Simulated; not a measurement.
# How settings change the result for random alloy of the zinc-blende GaP-GaAs line, x = 0.875 (64 atoms), part 2 of 2

One fixed geometry of random alloy of the zinc-blende GaP-GaAs line, x = 0.875 (64 atoms) is solved on a ladder of settings. A setting counts as converged where the r.m.s. difference of forces stays under 1 % of the r.m.s. force.

Kohn-Sham DFT, PBE, PAW (set soft_2), plane waves.

The cell: 32 Ga, 28 As and 4 P. The host structure and its lattice constant were typed by rule, without a check against the phase diagram. Only the Γ point is sampled in the main run, in a cell whose shortest periodic width is 11 Å.

So far, gap on the k-mesh (eV): step 11 (the reference in detail) 0.263.

### Step 12. Local order

Bonds and neighbours are counted at the geometry of the runs.

Density 4.94 g/cm³, 23.39 Å³ an atom.

g(r), total and by pair (bins of 0.2 Å):

| r (Å) | total | Ga-Ga | Ga-As | Ga-P | As-As | As-P | P-P |
| --- | --- | --- | --- | --- | --- | --- | --- |
| 2.30 | 0.05 | 0.00 | 0.12 | 0.00 | 0.00 | 0.00 | 0.00 |
| 2.50 | 6.01 | 0.00 | 12.04 | 12.15 | 0.00 | 0.00 | 0.00 |
| 2.70 | 0.00 | 0.00 | 0.00 | 0.00 | 0.00 | 0.00 | 0.00 |
| 2.90 | 0.00 | 0.00 | 0.00 | 0.00 | 0.00 | 0.00 | 0.00 |
| 3.10 | 0.00 | 0.00 | 0.00 | 0.00 | 0.00 | 0.00 | 0.00 |
| 3.30 | 0.00 | 0.00 | 0.00 | 0.00 | 0.00 | 0.00 | 0.00 |
| 3.50 | 0.00 | 0.00 | 0.00 | 0.00 | 0.00 | 0.00 | 0.00 |
| 3.70 | 0.00 | 0.00 | 0.00 | 0.00 | 0.00 | 0.00 | 0.00 |
| 3.90 | 0.20 | 0.22 | 0.00 | 0.00 | 0.38 | 1.34 | 0.00 |
| 4.10 | 6.62 | 13.44 | 0.00 | 0.00 | 13.29 | 12.29 | 13.47 |
| 4.30 | 0.00 | 0.00 | 0.00 | 0.00 | 0.00 | 0.00 | 0.00 |
| 4.50 | 0.00 | 0.00 | 0.00 | 0.00 | 0.00 | 0.00 | 0.00 |
| 4.70 | 4.89 | 0.00 | 9.81 | 9.49 | 0.00 | 0.00 | 0.00 |
| 4.90 | 0.07 | 0.00 | 0.11 | 0.40 | 0.00 | 0.00 | 0.00 |
| 5.10 | 0.00 | 0.00 | 0.00 | 0.00 | 0.00 | 0.00 | 0.00 |
| 5.30 | 0.00 | 0.00 | 0.00 | 0.00 | 0.00 | 0.00 | 0.00 |
| 5.50 | 0.00 | 0.00 | 0.00 | 0.00 | 0.00 | 0.00 | 0.00 |
| 5.70 | 1.70 | 3.42 | 0.00 | 0.00 | 3.44 | 3.10 | 4.54 |
| 5.90 | 0.01 | 0.00 | 0.00 | 0.00 | 0.00 | 0.16 | 0.00 |
| 6.10 | 0.27 | 0.00 | 0.47 | 1.10 | 0.00 | 0.00 | 0.00 |
| 6.30 | 2.60 | 0.00 | 5.30 | 4.66 | 0.00 | 0.00 | 0.00 |
| 6.50 | 0.00 | 0.00 | 0.00 | 0.00 | 0.00 | 0.00 | 0.00 |
| 6.70 | 0.00 | 0.00 | 0.00 | 0.00 | 0.00 | 0.00 | 0.00 |
| 6.90 | 1.90 | 3.92 | 0.00 | 0.00 | 3.69 | 3.73 | 1.53 |
| 7.10 | 2.65 | 5.20 | 0.00 | 0.00 | 5.35 | 5.80 | 4.50 |
| 7.30 | 0.34 | 0.00 | 0.57 | 1.37 | 0.00 | 0.00 | 0.00 |
| 7.50 | 2.36 | 0.00 | 4.82 | 4.03 | 0.00 | 0.00 | 0.00 |
| 7.70 | 0.00 | 0.00 | 0.00 | 0.00 | 0.00 | 0.00 | 0.00 |

Bonds by pair of elements; cutoffs follow the first minimum of g(r), held within bounds set by covalent radii, and pairs that aren't listed don't count as bonded:

| pair A-B | cutoff (Å) | bonds | mean length (Å) | spread (Å) | shortest (Å) | B about A | A about B |
| --- | --- | --- | --- | --- | --- | --- | --- |
| Ga-As | 2.93 | 112 | 2.48 | 0.026 | 2.38 | 3.5 | 4 |
| Ga-P | 2.93 | 16 | 2.48 | 0.031 | 2.41 | 0.5 | 4 |

How many atoms have how many bonded neighbours:

| element | mean | 4 |
| --- | --- | --- |
| As | 4 | 28 |
| Ga | 4 | 32 |
| P | 4 | 4 |

Bond angles, per cent of each kind in bins of 5°:

| angle (°) | Ga-As-Ga | As-Ga-As | As-Ga-P | Ga-P-Ga |
| --- | --- | --- | --- | --- |
| 105–110 | 70.8 | 76.2 | 54.8 | 70.8 |
| 110–115 | 29.2 | 23.8 | 45.2 | 29.2 |

Bond angles (no mean is given where the spread exceeds 20°):

| angle | count | mean (°) | spread (°) |
| --- | --- | --- | --- |
| Ga-As-Ga | 168 | 110 | 0.9 |
| As-Ga-As | 147 | 109 | 0.9 |
| As-Ga-P | 42 | 110 | 1 |
| Ga-P-Ga | 24 | 110 | 1.1 |
| P-Ga-P | 3 | 109 | 1 |

Rings of the network by King's shortest-path rule, up to 12 atoms, one path for each pair of neighbours; H, halogens, alkali and alkaline-earth atoms are left out, and the last column divides by all other atoms, bonded or not:

| ring size (atoms) | rings | per network atom |
| --- | --- | --- |
| 6 | 126 | 1.97 |

For some of the pairs, g(r) has its first main peak near 4.05 Å (Ga-Ga), 2.48 Å (Ga-As), 2.48 Å (Ga-P), 4.04 Å (As-As) and 4.05 Å (As-P). Counting bonds as in the table, all As atoms have 4, all Ga atoms have 4 and all P atoms have 4 bonded neighbours. The Ga-As-Ga angle averages 110° with a spread of 0.9°. All rings counted have 6 atoms.

A closer look about As24, which bears the longest force: 8 atoms, nearest first, numbered in the order of the input, with positions taken from that point.

| atom | x | y | z | distance (Å) | bonds | Löwdin charge (e) | Fx | Fy | Fz (eV/Å) |
| --- | --- | --- | --- | --- | --- | --- | --- | --- | --- |
| As24 | 0.00 | 0.00 | 0.00 | 0.00 | 4 | -0.04 | 0.56 | 0.47 | 0.52 |
| Ga23 | -1.38 | -1.37 | -1.38 | 2.38 | 4 | 0.08 | -0.42 | -0.46 | -0.43 |
| Ga5 | -1.41 | 1.45 | 1.46 | 2.50 | 4 | 0.09 | 0.24 | 0.48 | -0.10 |
| Ga33 | 1.45 | 1.46 | -1.43 | 2.51 | 4 | 0.09 | 0.27 | 0.26 | 0.51 |
| Ga51 | 1.45 | -1.45 | 1.46 | 2.52 | 4 | 0.08 | 0.16 | 0.51 | -0.14 |
| As30 | 0.04 | -2.83 | -2.83 | 4.00 | 4 | -0.05 | -0.17 | 0.01 | -0.09 |
| As28 | -2.84 | 0.03 | -2.84 | 4.01 | 4 | -0.04 | 0.18 | -0.25 | 0.02 |
| As22 | 0.02 | -2.82 | 2.87 | 4.02 | 4 | -0.04 | 0.09 | -0.39 | 0.27 |

The column of bonds counts only the pairs Ga-As within 2.93 Å, Ga-P within 2.93 Å; other neighbours, such as metal atoms beside each other in a compound, aren't counted, and periodic images can show an atom twice.

### Step 13. Summary of results

```
free energy per atom                             : -4063.5543 eV/atom
density                                          : 4.939 g/cm³
pressure                                         : 0.02625 GPa
r.m.s. force component                           : 0.2567 eV/Å
gap (highest filled to lowest empty level) : 0.2629 eV
wall time of the 7 DFT runs                      : 9.3 min
```

In words: Tightening the reference moves its forces by 0.028 % with a cutoff of 600 eV, 2.8 % with the k-mesh 2×2×2 and 6.0e-4 % with the preset high at the same cutoff, so it isn't converged in k-sampling. Of the other numerical variants, cutoff 300 eV (1.6 %) lies over 1 %. Accuracy high had no effect here: forces stay within 0.002 meV/Å and the energy within 0.002 meV/atom. The change to dispersion D3(BJ) moves the forces by 0.64 meV/Å r.m.s. (0.25 %). Left aside here: spin polarised (0.002 meV/Å).

Occupations were fixed, yet the highest filled and lowest empty levels lie only 0.26 eV apart (at Γ alone), so the cell may have no gap and the filling was imposed. Counting bonds as in the table, all As atoms have 4, all Ga atoms have 4 and all P atoms have 4 bonded neighbours.

Caveats: In the spin-polarised runs the search for a state of lower energy was switched off. The geometry was built by rule, was displaced at random and isn't relaxed at this level: its force components are 0.26 eV/Å r.m.s.

Wall times in the study that this comes from, which may hold more runs than are used here (Ga8As7P, 64 atoms), all on 4 threads of Arm Neoverse V2, shared host:

| run | level | k-mesh | cutoff | runs | wall time |
| --- | --- | --- | --- | --- | --- |
| SCF and DOS | PBE | 1×1×1 | 420 eV | 2 | 34 to 36 s each |
| SCF and DOS | PBE | 2×2×2 | 420 eV | 1 | 5.7 min |
| SCF and DOS (altered settings) | PBE | 1×1×1 | 300 eV | 1 | 22 s |
| SCF and DOS | PBE+D3(BJ) | 1×1×1 | 420 eV | 1 | 32 s |
| SCF and DOS | PBE | 1×1×1 | 600 eV | 1 | 54 s |
| SCF and DOS | PBE, spin-polarised | 1×1×1 | 420 eV | 1 | 38 s |
| SCF (ended with an error) | PBE, low-accuracy support functions | – | – | 1 | 0.03 s |

[Logs are printed without paths, hosts, clocks, repeated set-up lines and the standing remarks that a program may print on its own settings, such as how far it seeks lower states.]

[Hosts, paths, dates, database ids (printed as entryN), source tags and the programs' standing remarks are cut or masked in the printed files.]
